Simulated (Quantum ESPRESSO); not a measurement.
## Wannier-interpolated electron–phonon scattering in ZrC (Fm-3m)

How strongly do phonons scatter the electrons of ZrC (Fm-3m), and how dense must the meshes be?

Program: Quantum ESPRESSO 7.5. Level of theory: DFT LDA, scalar-relativistic, plane waves, PseudoDojo 0.4.1 norm-conserving pseudopotentials. Results are calculated unless marked as measured.

## Step 1: Set-up

Symmetry: Fm-3m, No. 225, cubic system. Conventional cell: a = 4.730 Å, b = 4.730 Å, c = 4.730 Å, α = 90.00°, β = 90.00°, γ = 90.00°. Nearest to Zr lie 6 C at 2.37 Å. C has 6 Zr at 2.37 Å nearest. Farther neighbours are not listed.

## Step 2: Relaxation

The cell is relaxed under the functional used for all that follows.

relax.in

```
 &control
    calculation='vc-relax',
    prefix='x',
    outdir='./tmp',
    pseudo_dir='./pseudo',
    tprnfor=.true.,
    tstress=.true.,
    etot_conv_thr=1.0d-06,
    forc_conv_thr=1.0d-04,
 /
 &system
    ibrav=0,
    nat=2,
    ntyp=2,
    ecutwfc=82.0,
    occupations='smearing',
    smearing='mv',
    degauss=0.02,
 /
 &electrons
    conv_thr=1.0d-10,
 /
 &ions
 /
 &cell
    press_conv_thr=0.1,
 /
ATOMIC_SPECIES
 Zr     91.2240  Zr.upf
 C      12.0110  C.upf
CELL_PARAMETERS angstrom
     0.000000000    2.365000000    2.365000000
     2.365000000    0.000000000    2.365000000
     2.365000000    2.365000000    0.000000000
ATOMIC_POSITIONS crystal
 Zr     0.500000000   0.500000000   0.500000000
 C      0.000000000   0.000000000   0.000000000
K_POINTS automatic
 9 9 9 0 0 0
```

Launch:

```bash
$ OMP_NUM_THREADS=1 mpirun -n 8 pw.x -nk 8 -in relax.in > relax.out
```

Log:

```text
Program PWSCF v.7.5

     This program is part of the open-source Quantum ESPRESSO suite
     for quantum simulation of materials; please cite
         "P. Giannozzi et al., J. Phys.:Condens. Matter 21 395502 (2009);
         "P. Giannozzi et al., J. Phys.:Condens. Matter 29 465901 (2017);
         "P. Giannozzi et al., J. Chem. Phys. 152 154105 (2020);
     in publications or presentations arising from this work. More details at

     Message from routine setup:
     using ibrav=0 with symmetry is DISCOURAGED, use correct ibrav instead

     G-vector sticks info
     --------------------
     sticks:   dense  smooth     PW     G-vecs:    dense   smooth      PW
     Sum         913     913    271                17933    17933    2975

     Using Slab Decomposition

     bravais-lattice index     =            0
     lattice parameter (alat)  =       6.3204  a.u.
     unit-cell volume          =     178.5336 (a.u.)^3
     number of atoms/cell      =            2
     number of atomic types    =            2
     number of electrons       =        16.00
     number of Kohn-Sham states=           12
     kinetic-energy cutoff     =      82.0000  Ry
     charge density cutoff     =     328.0000  Ry
     scf convergence threshold =      1.0E-10
     mixing beta               =       0.7000
     number of iterations used =            8  plain     mixing
     energy convergence thresh.=      1.0E-06
     force convergence thresh. =      1.0E-04
     press convergence thresh. =      1.0E-01
     Exchange-correlation= SLA  PW   NOGX NOGC
                           (   1   4   0   0   0   0   0)
     nstep                     =           50

     celldm(1)=   6.320406  celldm(2)=   0.000000  celldm(3)=   0.000000
     celldm(4)=   0.000000  celldm(5)=   0.000000  celldm(6)=   0.000000

     crystal axes: (cart. coord. in units of alat)
               a(1) = (   0.000000   0.707107   0.707107 )
               a(2) = (   0.707107   0.000000   0.707107 )
               a(3) = (   0.707107   0.707107   0.000000 )
[...]
estimated scf accuracy    <       1.19607391 Ry
     estimated scf accuracy    <       0.01011446 Ry
     estimated scf accuracy    <       0.00104169 Ry
     estimated scf accuracy    <       0.00166291 Ry
     estimated scf accuracy    <       0.00013437 Ry
     estimated scf accuracy    <       0.00003719 Ry
     estimated scf accuracy    <       0.00000970 Ry
     estimated scf accuracy    <       0.00000849 Ry
     estimated scf accuracy    <       0.00000028 Ry
     estimated scf accuracy    <       0.00000040 Ry
     estimated scf accuracy    <       0.00000013 Ry
     estimated scf accuracy    <       0.00000022 Ry
     estimated scf accuracy    <       0.00000028 Ry
     estimated scf accuracy    <       0.00000008 Ry
     estimated scf accuracy    <       0.00000003 Ry
     estimated scf accuracy    <       0.00000002 Ry
     estimated scf accuracy    <          1.3E-09 Ry
     estimated scf accuracy    <          1.8E-09 Ry
     estimated scf accuracy    <          3.9E-10 Ry
     estimated scf accuracy    <          1.4E-12 Ry
     the Fermi energy is    15.2993 ev
!    total energy              =    -113.57088946 Ry
     estimated scf accuracy    <          9.1E-13 Ry
     convergence has been achieved in  22 iterations
          total   stress  (Ry/bohr**3)                   (kbar)     P=       -0.35
   JOB DONE.
```

Wall time 19 s (8 MPI ranks of Intel Xeon Platinum 8259CL at 2.50GHz (Skylake/Cascade Lake), shared host).

Numbers from this step:

- free energy: -1545.2107 eV
- pressure: -0.03500 GPa
- volume per atom: 12.51 Å³/atom

The volume ends at 12.51 Å³ an atom, -5.4 % from the start.

## Step 3: Ground state

Linear response needs a tightly converged ground state.

scf.in

```
 &control
    calculation='scf',
    prefix='x',
    outdir='./tmp',
    pseudo_dir='./pseudo',
    tprnfor=.true.,
    tstress=.true.,
 /
 &system
    ibrav=0,
    nat=2,
    ntyp=2,
    ecutwfc=82.0,
    occupations='smearing',
    smearing='mv',
    degauss=0.02,
 /
 &electrons
    conv_thr=1.0d-12,
 /
ATOMIC_SPECIES
 Zr     91.2240  Zr.upf
 C      12.0110  C.upf
CELL_PARAMETERS angstrom
     0.000000000    2.321593700    2.321593700
     2.321593700    0.000000000    2.321593700
     2.321593700    2.321593700    0.000000000
ATOMIC_POSITIONS crystal
 Zr     0.500000000   0.500000000   0.500000000
 C      0.000000000   0.000000000   0.000000000
K_POINTS automatic
 9 9 9 0 0 0
```

Launch:

```bash
$ OMP_NUM_THREADS=1 mpirun -n 8 pw.x -nk 8 -in scf.in > scf.out
```

Log:

```text
[banner, memory and clock lines left out]
[...]
estimated scf accuracy    <       0.00109528 Ry
     estimated scf accuracy    <       0.00229126 Ry
     estimated scf accuracy    <       0.00020050 Ry
     estimated scf accuracy    <       0.00000368 Ry
     estimated scf accuracy    <       0.00000437 Ry
     estimated scf accuracy    <       0.00000158 Ry
     estimated scf accuracy    <       0.00000011 Ry
     estimated scf accuracy    <       0.00000002 Ry
     estimated scf accuracy    <       0.00000011 Ry
     estimated scf accuracy    <          1.1E-09 Ry
     estimated scf accuracy    <          5.6E-10 Ry
     estimated scf accuracy    <          5.2E-10 Ry
     estimated scf accuracy    <          5.5E-10 Ry
     estimated scf accuracy    <          3.4E-10 Ry
     estimated scf accuracy    <          2.0E-10 Ry
     estimated scf accuracy    <          1.7E-10 Ry
     estimated scf accuracy    <          5.0E-11 Ry
     estimated scf accuracy    <          7.4E-11 Ry
     estimated scf accuracy    <          8.6E-12 Ry
     estimated scf accuracy    <          7.7E-11 Ry
     the Fermi energy is    15.2993 ev
!    total energy              =    -113.57088946 Ry
     estimated scf accuracy    <          1.0E-13 Ry
     convergence has been achieved in  24 iterations
          total   stress  (Ry/bohr**3)                   (kbar)     P=       -0.35
```

Wall time 8 s (8 MPI ranks).

This step gave:

| Property | Result |
| --- | --- |
| Fermi energy | 15.30 eV |

The Fermi level lies at 15.30 eV and the pressure is -0.035 GPa.

(Part 1 of 5 ends here.)

[The logs of pw.x and epw.x are selected lines.]

[Logs are printed without paths, hosts, clocks, repeated set-up lines and the standing remarks that a program may print on its own settings, such as how far it seeks lower states.]

[Hosts, paths, dates, database ids (printed as entryN), source tags and the programs' standing remarks are cut or masked in the printed files.]
